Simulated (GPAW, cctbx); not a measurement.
## Reading charge transfer from structure factors

SrYCdAsS6, F-43m (no. 216), a = 9.9125 Å, b = 9.9125 Å, c = 9.9125 Å, α = 90.00°, β = 90.00°, γ = 90.00°.

```csv
atom,mult.,x,y,z
Cd1,4,1/4,3/4,3/4
Y1,4,1/2,0,0
Sr1,4,1/4,1/4,3/4
As1,4,0,0,0
S1,24,1/2,0.2626,0
```

The cell comes from substitution in a known structure type and wasn't matched to any measured phase.

Absolute values of the static structure factors of the conventional cell from DFT (PBE, GPAW) against free spherical atoms, in electrons:

| hkl | d (Å) | free atoms | crystal |
| --- | --- | --- | --- |
| 111 | 5.723 | 42.08 | 41.19 |
| 020 | 4.956 | 60.77 | 62.74 |
| 022 | 3.505 | 447.11 | 444.15 |
| 131 | 2.989 | 45.63 | 45.42 |
| 222 | 2.861 | 330.54 | 333.54 |
| 040 | 2.478 | 763.21 | 764.76 |
| 133 | 2.274 | 60.93 | 60.83 |
| 042 | 2.216 | 34.87 | 34.79 |
| 242 | 2.023 | 386.68 | 387.27 |
| 333 | 1.908 | 77.63 | 77.65 |

**Question.** Which way does charge move, and which reflections show it best?

Project each element's phase sum on the total phase. At low angle |F| should rise if density moves to atoms that scatter in phase and fall if it moves to atoms that scatter against it.

| hkl | Cd in phase | Y in phase | Sr in phase | As in phase | S in phase | change (e) | (%) |
| --- | --- | --- | --- | --- | --- | --- | --- |
| 111 | +4.0 | -0.5 | -4.0 | +0.5 | +0.2 | -0.89 | -2.1 |
| 020 | -4.0 | +4.0 | -4.0 | +4.0 | +8.1 | +1.97 | +3.2 |
| 022 | +4.0 | +4.0 | +4.0 | +4.0 | -7.8 | -2.96 | -0.7 |
| 131 | +3.3 | +2.3 | -3.3 | -2.3 | +0.4 | -0.21 | -0.5 |
| 222 | +4.0 | -4.0 | +4.0 | -4.0 | +23.7 | +3.01 | +0.9 |
| 040 | +4.0 | +4.0 | +4.0 | +4.0 | +23.6 | +1.55 | +0.2 |
| 133 | +2.3 | +3.3 | -2.3 | -3.3 | +2.6 | -0.10 | -0.2 |
| 042 | -4.0 | +4.0 | -4.0 | +4.0 | +7.7 | -0.09 | -0.2 |

Low-angle reflections that set elements apart and change by more than 0.05 e: 111, 020, 022, 131, 222, 133 and 042. The real-space density gives Voronoi charges Cd +0.59, Y +0.24, Sr +0.36, As +0.34, S -0.25 e. The signs that these charges predict hold for 111, 020, 022, 131 and 222 and fail for 133 and 042, so the simple rule can't give the direction here. The reflections see the density near the nuclei and the atoms' change of size and shape; Voronoi cells count what crosses the midplanes.

Run times and hardware (SrYCdAsS6), on shared hosts:

| program | run | level | atoms | k-mesh | cutoff | hardware | wall time |
| --- | --- | --- | --- | --- | --- | --- | --- |
| GPAW | relaxation | PBE | 10 | 3×3×3 | 570 eV | 4 MPI ranks of Arm Neoverse V2 | 1.7 min |
| GPAW | SCF and density | PBE | 10 | 4×4×4 | 450 eV | 4 MPI ranks of Arm Neoverse V2 | 19 s |
| cctbx | structure factors | – | – | – | – | 1 thread of Arm Neoverse V2 | 0.32 s |

Each time is that of one step. Some steps read the files of earlier runs, which need not all be listed here.

[Outputs are excerpts: Python notices, other lines and further rows are left out; steps that failed or that the build refused (PBEsol, TPSS) are not shown.]

[Logs are printed without paths, hosts, clocks, repeated set-up lines and the standing remarks that a program may print on its own settings, such as how far it seeks lower states.]
